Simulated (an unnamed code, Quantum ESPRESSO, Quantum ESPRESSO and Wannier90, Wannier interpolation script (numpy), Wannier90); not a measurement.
# 2H TaSe2 monolayer: spin Hall conductivity from Wannier functions

Aim: the intrinsic spin Hall conductivity of 2H TaSe2 monolayer and its change with filling.

Calculated with Quantum ESPRESSO and Wannier90; PBE, plane waves, spinors with spin–orbit coupling; Wannier interpolation.

### Step 1. The structure

The cell holds 3 atoms: 1 Ta and 2 Se. Its edges and angles: a = 3.695 Å, b = 3.695 Å, c = 16.760 Å, α = 90.0°, β = 90.0°, γ = 120.0°. own sheet built from covalent radii, 13 A of vacuum; start for a relaxation. Vacuum lies along c.

 

### Step 2. Coarse relaxation

The built sheet is only a guess, so atoms and in-plane cell are relaxed first, cheaply: no spin–orbit coupling and a coarse mesh. The height of the cell is held.

Contents of input.yaml:

```yaml
crystal:
  lattice:
    - [3.6946, 0.0, 0.0]
    - [-1.8473, 3.199617, 0.0]
    - [0.0, 0.0, 16.76]
  atoms:
    - { symbol: Ta, position: [0.0, 0.0, 0.5] }
    - { symbol: Se, position: [0.33333333, 0.66666667, 0.61205341] }
    - { symbol: Se, position: [0.33333333, 0.66666667, 0.38794659] }
kpoints:
  mp_grid: { grid: [5, 5, 1] }
scf:
  occupations: { method: fermi_dirac, width: 0.05 }
  max_iter: 100
hamiltonian:
  xc: pbe
relax:
  adjacent_minimum: "off"
  f_tol: 0.05
  max_steps: 40
  cell: { fix: [c, alpha, beta] }
```

Run with:

```bash
$ dft run input.yaml --threads 4 --pin off --max-ram 10240MiB --backend cpu --events-out ev --progress --plain --runs-dir out
```

Numbers of over 12 decimals in the logs are rounded to 6 here.

What it wrote:

```text
Engine: dft, aarch64-unknown-linux-gnu
Pseudopotentials: kind: paw
Pseudopotential: Ta, paw, valence charge 13, recommended cutoff 420 eV (normal), Ta.paw
Pseudopotential: Se, paw, valence charge 16, recommended cutoff 420 eV (normal), Se.paw
Functional definition: PBE
  parameter kappa = 0.804
  parameter beta = 0.066725
  exchange = pbe_x(kappa = kappa, mu = beta*pi^2/3)
[...]
F+E_penalty+E_count = -20872.88253959 eV   max|allowed force component| = 2.178e-3 eV/Å   (the final SCF, on the basis selected at the relaxed cell)
  cell:  # Å, volume = 175.8164 Å³
    - [3.480386, 0.0, 0]
    - [-1.740193, 3.014103, 0]
    - [0, 0, 16.76]
  atoms:
    - { symbol: Ta, position: [3.7007434429898756e-17, 3.2895496857430804e-17, 0.500000] }
    - { symbol: Se, position: [0.333333, 0.666667, 0.599564] }
    - { symbol: Se, position: [0.333333, 0.666667, 0.400436] }
[key lines of the parts left out:]
SCF converged after 6 iterations
Free energy (F): -20872.882540 eV
Fermi energy:    0.923678 eV
P = ⅓ Tr σ = -0.0340 GPa (-0.340 kbar)
```

The job ended after 3.4 s (4 threads of Arm Neoverse V2, shared host; peak memory 0.52 GiB; 11 s of CPU time).

Relaxation path:

```tsv
step	energy less that of the first step (eV)	largest force component (eV/Å)	pressure (GPa)	volume (Å³)
1	0.0000	2.8015	-6.60	198.13
2	-0.9147	0.8111	-3.27	192.57
3	-1.1221	0.5577	1.19	174.00
4	-1.1417	0.1491	-0.22	175.44
5	-1.1432	0.0026	-0.03	175.82
6*	-1.1424	0.0022	-0.03	175.82
```

Relaxation steps marked * repeat the geometry before them on a plane-wave basis chosen anew for their cell, so energy and pressure can jump there.

Forces are held to the 12 operations that the run works with; a distortion that breaks them can't arise in this run.

```tsv
cell as run	before	after	change
a (Å)	3.695	3.480	-5.8 %
b (Å)	3.695	3.480	-5.8 %
```

The atoms that moved most (Å, along periodic axes as changes of fractional coordinates times the final cell, across vacuum about the mean position):

```tsv
atom	dx	dy	dz	length
Se2	0.000	0.000	-0.209	0.209
Se3	0.000	0.000	0.209	0.209
```

Final coordinates:

```
Ta Se
1.0
     3.48039    0.00000    0.00000
    -1.74019    3.01410    0.00000
     0.00000    0.00000   16.76000
Ta Se
1 2
Cartesian
  0.0000 0.0000 8.3800
  0.0000 2.0094 10.0487
  0.0000 2.0094 6.7113
```

### Step 3. Relaxation

A finer mesh and a tighter force limit finish the relaxation; a new start also renews the basis for the changed cell.

Contents of input.yaml:

```yaml
crystal:
  lattice:
    - [3.4803858913, 0.0, 0.0]
    - [-1.7401929457, 3.0141025969, 0.0]
    - [0.0, 0.0, 16.76]
  atoms:
    - { symbol: Ta, position: [0.0, 0.0, 0.5] }
    - { symbol: Se, position: [0.3333333333, 0.6666666667, 0.5995639956] }
    - { symbol: Se, position: [0.3333333333, 0.6666666667, 0.4004360044] }
kpoints:
  mp_grid: { grid: [8, 8, 1] }
scf:
  occupations: { method: fermi_dirac, width: 0.05 }
  max_iter: 100
hamiltonian:
  xc: pbe
relax:
  adjacent_minimum: "off"
  f_tol: 0.01
  max_steps: 60
  cell: { fix: [c, alpha, beta] }
```

What it wrote:

```text
[...]
Crystal: 3 atoms, lattice volume = 175.816 Å³
Basis set: ecut = 420 eV, 3435 PW (Γ), exchange–correlation on 48×48×240 points (8 copies of the dense FFT grid, shifted against one another)
Bands: 27, of which v1, the nominal top of the filled ones, is band 23 counted from 1 (22 counted from 0)
Symmetry: 12 space group operations
[...]
k-points: 10 of 64 (time reversal used)
[...]
P = ⅓ Tr σ = -0.0218 GPa (-0.218 kbar)
--- Relaxed structure (3 steps of the walk, 2 accepted, 1 SCFs on fresh bases) ---
[...]
cell:  # Å, volume = 174.9026 Å³
    - [3.471329, 2.879235126734281e-11, 0]
    - [-1.735665, 3.006260, 0]
    - [0, 0, 16.76]
  atoms:
    - { symbol: Ta, position: [0, -2.878355989888598e-17, 0.500000] }
    - { symbol: Se, position: [0.333333, 0.666667, 0.600073] }
    - { symbol: Se, position: [0.333333, 0.666667, 0.399927] }
[key lines of the parts left out:]
SCF converged after 4 iterations
Free energy (F): -20872.864577 eV
Fermi energy:    0.856666 eV
```

Run time: 3.2 s. Hardware: 4 threads; peak memory 0.51 GiB; 12 s of CPU time.

Step by step:

```tsv
step	energy less that of the first step (eV)	largest force component (eV/Å)	pressure (GPa)	volume (Å³)
1	0.0000	0.0797	-0.01	175.82
2	0.0044	0.2427	-0.19	173.27
3	-0.0011	0.0058	-0.02	174.90
4*	-0.0011	0.0057	-0.02	174.90
```

Relaxation steps marked * repeat the geometry before them on a plane-wave basis chosen anew for their cell, so energy and pressure can jump there. Relaxation step 2 was tried and not accepted.

The run keeps the 12 symmetry operations that it works with, so distortions that break them were not tested.

```tsv
cell as run	before	after	change
a (Å)	3.480	3.471	-0.3 %
b (Å)	3.480	3.471	-0.3 %
```

Final coordinates:

```xyz
3
Lattice="3.4713 0.0000 0.0000 -1.7357 3.0063 0.0000 0.0000 0.0000 16.7600" Properties=species:S:1:pos:R:3
Ta    0.0000    0.0000    8.3800
Se    0.0000    2.0042   10.0572
Se    0.0000    2.0042    6.7028
```

The relaxations use PAW potentials, the runs below norm-conserving ones.

### Step 4. SCF on spinors

A spin Hall current needs spin–orbit coupling here, so the states are spinors from the start. The run fixes the density and the energy scale for the windows of the Wannier step.

Contents of scf.in:

```
&control
  calculation = 'scf', prefix = 'w', outdir = './tmp', pseudo_dir = './pseudo'
/
&system
  ibrav = 0, nat = 3, ntyp = 2
  ecutwfc = 58
  occupations = 'smearing', smearing = 'fd', degauss = 0.003675
  nbnd = 59
  noncolin = .true., lspinorb = .true.
/
&electrons
  conv_thr = 1e-09, mixing_beta = 0.7, mixing_mode = 'plain', electron_maxstep = 100
/
CELL_PARAMETERS angstrom
 3.47132949 0.00000000 -0.00000000
 -1.73566475 3.00625952 0.00000000
 -0.00000000 0.00000000 16.76000000
ATOMIC_SPECIES
 Ta 1.0 Ta.upf
 Se 1.0 Se.upf
ATOMIC_POSITIONS crystal
 Ta -0.00000000 -0.00000000 0.50000000
 Se 0.33333333 0.66666667 0.60007338
 Se 0.33333333 0.66666667 0.39992662
K_POINTS automatic
 7 7 1 0 0 0
```

Run with:

```bash
$ OMP_NUM_THREADS=1 mpirun -n 4 pw.x -nk 4 -in scf.in > scf.out
```

What it wrote:

```text
[excerpt: banner, timings and solver notes left out]
Program PWSCF v.7.5 starts
     bravais-lattice index     =            0
     lattice parameter (alat)  =       6.5599  a.u.
     unit-cell volume          =    1180.3014 (a.u.)^3
     number of atoms/cell      =            3
     number of atomic types    =            2
     number of electrons       =        45.00
     number of Kohn-Sham states=           59
     kinetic-energy cutoff     =      58.0000  Ry
     charge density cutoff     =     232.0000  Ry
     scf convergence threshold =      1.0E-09
     mixing beta               =       0.7000
     number of iterations used =            8  plain     mixing
     Exchange-correlation= PBE
                           (   1   4   3   4   0   0   0)
     Non magnetic calculation with spin-orbit
     celldm(1)=   6.559862  celldm(2)=   0.000000  celldm(3)=   0.000000
     celldm(4)=   0.000000  celldm(5)=   0.000000  celldm(6)=   0.000000
     crystal axes: (cart. coord. in units of alat)
               a(1) = (   1.000000   0.000000  -0.000000 )
               a(2) = (  -0.500000   0.866025   0.000000 )
               a(3) = (  -0.000000   0.000000   4.828121 )
     reciprocal axes: (cart. coord. in units 2 pi/alat)
               b(1) = (  1.000000  0.577350  0.000000 )
               b(2) = ( -0.000000  1.154701 -0.000000 )
               b(3) = (  0.000000  0.000000  0.207120 )
     PseudoPot. # 1 for Ta read from file:
     ./pseudo/Ta.upf
     Pseudo is Norm-conserving + core correction, Zval = 13.0
     Generated using ONCVPSP code by D. R. Hamann
     PseudoPot. # 2 for Se read from file:
     ./pseudo/Se.upf
     Pseudo is Norm-conserving + core correction, Zval = 16.0
     Generated using ONCVPSP code by D. R. Hamann
     atomic species   valence    mass     pseudopotential
     Ta               13.00     1.00000     Ta( 1.00)
     Se               16.00     1.00000     Se( 1.00)
     12 Sym. Ops. (no inversion) found
   Cartesian axes
     site n.     atom                  positions (alat units)
         1        Ta     tau(   1) = (   0.0000000   0.0000000   2.4140607  )
         2        Se     tau(   2) = (  -0.0000000   0.5773503   2.8972271  )
         3        Se     tau(   3) = (  -0.0000000   0.5773503   1.9308942  )
     number of k points=     8  Fermi-Dirac smearing, width (Ry)=  0.0037
                       cart. coord. in units 2pi/alat
        k(    1) = (   0.0000000   0.0000000   0.0000000), wk =   0.0204082
[... cut ...]
    -3.8606  -3.8367  -2.9233  -2.8454  -2.7874  -2.7504  -1.7177  -1.6304
    -1.1123  -0.8846  -0.3451  -0.2587   0.7851   1.0387   3.5596   3.7319
     4.2114   4.2120   4.5929   4.6708   5.7646   5.8111   7.2902   7.2961
     7.8496   7.8672   8.2688
          k = 0.1429 0.5774 0.0000 (  8836 PWs)   bands (ev):
   -66.9988 -66.9988 -47.0004 -47.0002 -46.9965 -46.9960 -46.9690 -46.9688
   -46.9575 -46.9571 -46.1135 -46.1127 -46.1123 -46.1109 -46.0902 -46.0901
   -46.0805 -46.0797 -46.0709 -46.0699 -46.0597 -46.0591 -39.8972 -39.8925
   -31.2836 -31.2662 -31.1623 -31.1598 -11.4739 -11.3915 -11.1705 -11.1655
    -4.3314  -4.2599  -3.4024  -3.3410  -2.5710  -2.5037  -1.7390  -1.6621
    -1.2366  -1.0624  -0.5551  -0.5347   0.9709   1.2596   3.7351   3.9294
     4.3315   4.7487   5.1833   5.2004   5.5300   5.5788   6.1307   6.2151
     8.6631   8.6674   9.2541
          k = 0.2857 0.4949 0.0000 (  8834 PWs)   bands (ev):
   -66.9985 -66.9985 -47.0035 -47.0030 -46.9963 -46.9960 -46.9647 -46.9644
   -46.9580 -46.9574 -46.1205 -46.1193 -46.1109 -46.1104 -46.0816 -46.0810
   -46.0808 -46.0801 -46.0701 -46.0699 -46.0611 -46.0608 -39.8997 -39.8928
   -31.2818 -31.2512 -31.1815 -31.1724 -11.4258 -11.3054 -11.1335 -11.1269
    -3.8249  -3.7164  -3.5014  -3.4040  -2.5413  -2.5303  -2.2420  -2.1523
    -1.8687  -1.6579  -0.6390  -0.6237   1.2491   1.5684   3.3627   3.4450
     4.5013   4.7227   4.8511   4.9683   5.9577   6.1337   7.0899   7.1608
     7.8300   8.1703   9.3510
     the Fermi energy is     1.0096 ev
!    total energy              =    -615.17139953 Ry
     estimated scf accuracy    <          3.4E-10 Ry
     smearing contrib. (-TS)   =      -0.00143902 Ry
     internal energy E=F+TS    =    -615.16996051 Ry
     The total energy is F=E-TS. E is the sum of the following terms:
     one-electron contribution =   -2001.42188400 Ry
     hartree contribution      =     995.73699808 Ry
     xc contribution           =    -126.31305817 Ry
     ewald contribution        =     516.82798357 Ry
     convergence has been achieved in   9 iterations
     XML data file, charge density, pseudopotentials, collected wavefunctions
     Called by init_run:
     Called by electrons:
     Called by c_bands:
     Called by *egterg:
     Called by h_psi:
     General routines
     Parallel routines
=------------------------------------------------------------------------------=
   JOB DONE.
=------------------------------------------------------------------------------=
=------------------------------------------------------------------------------=
   JOB DONE.
=------------------------------------------------------------------------------=
```

Read from the output:

```
Fermi energy : 1.010 eV
```

The run, held to time reversal, converged; its Fermi energy lies at 1.01 eV on this program's zero.

### Step 5. States along a path

A path that lies mostly off the mesh serves as the test of the interpolation.

Contents of bands.in:

```
&control
  calculation = 'bands', prefix = 'w', outdir = './tmp', pseudo_dir = './pseudo', verbosity = 'low'
/
&system
  ibrav = 0, nat = 3, ntyp = 2
  ecutwfc = 58
  occupations = 'smearing', smearing = 'fd', degauss = 0.003675
  nbnd = 59
  noncolin = .true., lspinorb = .true.
/
&electrons
  conv_thr = 1e-09, mixing_beta = 0.7, mixing_mode = 'plain', electron_maxstep = 100, diago_full_acc = .true.
/
CELL_PARAMETERS angstrom
 3.47132949 0.00000000 -0.00000000
 -1.73566475 3.00625952 0.00000000
 -0.00000000 0.00000000 16.76000000
ATOMIC_SPECIES
 Ta 1.0 Ta.upf
 Se 1.0 Se.upf
ATOMIC_POSITIONS crystal
 Ta -0.00000000 -0.00000000 0.50000000
 Se 0.33333333 0.66666667 0.60007338
 Se 0.33333333 0.66666667 0.39992662
K_POINTS crystal_b
4
 0.00000000 0.00000000 0.00000000 10
 0.50000000 -0.00000000 0.00000000 10
 0.33333333 0.33333333 0.00000000 10
 0.00000000 0.00000000 0.00000000 10
```

Run with:

```bash
$ OMP_NUM_THREADS=1 mpirun -n 4 pw.x -nk 4 -in bands.in > bands.out
```

What it wrote:

```text
[excerpt: banner, timings and solver notes left out]
[banner, memory and clock lines left out]
     bravais-lattice index     =            0
     lattice parameter (alat)  =       6.5599  a.u.
     unit-cell volume          =    1180.3014 (a.u.)^3
     number of atoms/cell      =            3
     number of atomic types    =            2
     number of electrons       =        45.00
     number of Kohn-Sham states=           59
     kinetic-energy cutoff     =      58.0000  Ry
     charge density cutoff     =     232.0000  Ry
     Exchange-correlation= PBE
[...]
The potential is recalculated from file :
     ./tmp/w.save/charge-density
     Starting wfcs are   56 randomized atomic wfcs +    3 random wfcs
     Band Structure Calculation
MPI_ABORT was invoked on rank 3 in communicator MPI_COMM_WORLD
  Errorcode: 213
NOTE: invoking MPI_ABORT causes Open MPI to kill all MPI processes.
You may or may not see output from other processes, depending on
exactly when Open MPI kills them.
"abort". This may have caused other processes in the application to be
terminated by signals sent by prterun (as reported here).
"abort". This may have caused other processes in the application to be
terminated by signals sent by prterun (as reported here).
```

The run ended with an error.

### Step 6. Non-self-consistent run

This interface needs every point of a uniform mesh, without symmetry, and many empty states for the outer window.

Contents of nscf.in:

```
&control
  calculation = 'nscf', prefix = 'w', outdir = './tmp', pseudo_dir = './pseudo', verbosity = 'low'
/
&system
  ibrav = 0, nat = 3, ntyp = 2
  ecutwfc = 58
  occupations = 'smearing', smearing = 'fd', degauss = 0.003675
  nbnd = 122
  noncolin = .true., lspinorb = .true.
  nosym = .true., noinv = .true.
/
&electrons
  conv_thr = 1e-09, mixing_beta = 0.7, mixing_mode = 'plain', electron_maxstep = 100, diago_full_acc = .true.
/
CELL_PARAMETERS angstrom
 3.47132949 0.00000000 -0.00000000
 -1.73566475 3.00625952 0.00000000
 -0.00000000 0.00000000 16.76000000
ATOMIC_SPECIES
 Ta 1.0 Ta.upf
 Se 1.0 Se.upf
ATOMIC_POSITIONS crystal
 Ta -0.00000000 -0.00000000 0.50000000
 Se 0.33333333 0.66666667 0.60007338
 Se 0.33333333 0.66666667 0.39992662
K_POINTS crystal
25
 0.0000000000 0.0000000000 0.0000000000 0.04000000
 0.0000000000 0.2000000000 0.0000000000 0.04000000
 0.0000000000 0.4000000000 0.0000000000 0.04000000
 ... (the rest of the uniform mesh)
```

Run with:

```bash
$ OMP_NUM_THREADS=1 mpirun -n 4 pw.x -nk 4 -in nscf.in > nscf.out
```

What it wrote:

```text
[excerpt: banner, timings and solver notes left out]
[banner, memory and clock lines left out]
     bravais-lattice index     =            0
     lattice parameter (alat)  =       6.5599  a.u.
     unit-cell volume          =    1180.3014 (a.u.)^3
     number of atoms/cell      =            3
     number of atomic types    =            2
     number of electrons       =        45.00
     number of Kohn-Sham states=          122
     kinetic-energy cutoff     =      58.0000  Ry
     charge density cutoff     =     232.0000  Ry
[...]
15.6280  15.6525  16.0345  16.0441  16.1933  16.2015  16.4173  16.4278
    17.3745  17.3982  18.0437  18.0915  18.1916  18.2630  18.4660  18.4685
    18.9128  18.9354  19.6828  19.7530  20.1470  20.1708  20.3380  20.4568
    20.8869  20.8936  21.1430  21.2056  21.2751  21.2898  22.0702  22.0792
    22.3328  22.4845
     the Fermi energy is     1.0990 ev
     (compare with:     1.0096 eV, computed in scf)
     XML data file, pseudopotentials, collected wavefunctions
```

### Step 7. Overlaps, projections and spin matrices

Overlaps between neighbouring points give spreads and the position operator; the spin matrices serve the spin current.

Contents of pw2wan.in:

```
&inputpp
  outdir = './tmp', prefix = 'w', seedname = 'w'
  write_mmn = .true., write_amn = .true., write_spn = .true., spn_formatted = .true.
/
```

Run with:

```bash
$ OMP_NUM_THREADS=1 mpirun -n 4 pw2wannier90.x -in pw2wan.in > pw2wannier90.out
```

What it wrote:

```text
[excerpt: banner, timings and solver notes left out]
[banner, memory and clock lines left out]
     Reading nscf_save data
     ./tmp/w.save/
     IMPORTANT: XC functional enforced from input :
     Exchange-correlation= PBE
                           (   1   4   3   4   0   0   0)
     Any further DFT definition will be discarded
     Please, verify this is what you really want
     Reading collected, re-writing distributed wavefunctions
      Spin CASE ( non-collinear )
  Wannier mode is: standalone
  -----------------
  *** Reading nnkp
  -----------------
[...]
0.000000    0.000000    2.414061  2  1  1    1.000000
[... cut ...]
  *** Compute  A projections
  Number of local k points =       25
  AMN calculated
  ---------------
  *** Compute  M
  ---------------
  Number of local k points =       25
  MMN calculated
  ------------------
  *** Compute  Spin
  ------------------
  Number of local k points =       25
  SPIN calculated
  *** Orbital terms are not computed
  *** SHC terms are not computed
  ----------------
  *** Write bands
  ----------------
  *** Plot info is not printed
  *** Parity info is not printed
  ------------
  *** Stop pp
  ------------
     Internal routines:
     Internal routines:
```

(Continued in part 2 of 2.)

[Logs and program files are shortened in this print: banners, set-up blocks, solver, clock and traceback lines can be left out without a mark of their own.]

[Logs are printed without paths, hosts, clocks, repeated set-up lines and the standing remarks that a program may print on its own settings, such as how far it seeks lower states.]

[Hosts, paths, dates, database ids (printed as entryN), source tags and the programs' standing remarks are cut or masked in the printed files.]

[Where a cell is said to come from a database of computed structures, the database is the Materials Project.]

[Lattice constants of own cells that a recipe calls measured were typed without a cited source.]
